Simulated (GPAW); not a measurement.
# carbon nanotube (4, 4); one C replaced by Fe: current against bias, fitted and tested on a withheld row

System: carbon nanotube (4, 4); one C replaced by Fe, 191 C and 1 Fe in the cell. Cell as run: a = 13.424, b = 13.424, c = 29.514 Å, angles 90.0, 90.0, 90.0°, 192 atoms. From the study “Ballistic transport through a carbon nanotube (4, 4); one C replaced by Fe, cheap and dear”.

Method: GPAW LCAO, PAW setups; Landauer transmission from Green's functions with principal layers (ASE), zero bias; GPAW LCAO, PAW setups; Landauer transmission from Green's functions with principal layers (ASE), zero bias (GPAW 26.7.0). Settings shared by all rows: szp(dzp) basis, PBE, grid spacing 0.18 Å, smearing width 0.1 eV, energies (-2, 2, 0.05) eV, broadening 0.0001 eV, 1×1×3 SCF mesh, 15 k-points along the leads, period 7.37854 Å, temperature 200 K, collinear spin, repeats 2, starting moments on C and Fe, summing to 5 μB. The geometry was built from estimated bond lengths and not relaxed, so the numbers describe this model structure. The currents use the zero-bias T(E) throughout, which holds only while the bias is small against the distance to the nearest feature. One magnetic start was tried; another order may lie lower.

Current through one cell, from the zero-bias transmission. not self-consistent under bias; the bias window is split evenly.

Results; the value marked ? is withheld:

```csv
bias (V),current (μA)
0.1,13.4
0.2,26.6
0.5,63.5
1,120.0
1.5,?
2,236.5
```

**Question.** Choose a law, fit it, and give the withheld current (bias = 1.5 V).

**Law.** With a transmission fixed at zero bias and a window split evenly, the current is odd in the bias: the first term is the conductance and the next ones follow the change of the transmission across the window. In symbols, I = c1 V + c3 V³ + c5 V⁵, with current in μA.

**Fit.** Least squares on 5 rows gives c1 = 130.98, c3 = -13.647 and c5 = 2.6163.

```csv
bias (V),computed,fit,computed − fit
0.1,13.4,13.08,0.32
0.2,26.6,26.09,0.51
0.5,63.5,63.87,-0.37
1,120.0,119.95,0.05
2,236.5,236.51,-0.01
```

In this fit the linear term is a conductance of 1.69 G₀ (G₀ = 77.48 μS).

**Prediction.** At bias = 1.5 V the law predicts 170.28 μA. The computed value is 177.8 μA, 7.52 above the prediction (4.4 % of it). The row lies between fitted rows, so this is an interpolation. The miss is 24 times the rms residual of the fit, 0.32.

So the prediction fails: the law follows the fitted rows but not this one.

The run (GPAW, transmission, PBE, LCAO, spin-polarised, FeC191, 192 atoms, k-mesh 1×1×3, basis szp(dzp), transverse mesh 1×1) took 1.6 h on 1 thread of Arm Neoverse V1, shared host.

[Logs are printed without paths, hosts, clocks, repeated set-up lines and the standing remarks that a program may print on its own settings, such as how far it seeks lower states.]

[Hosts, paths, dates, database ids (printed as entryN), source tags and the programs' standing remarks are cut or masked in the printed files.]
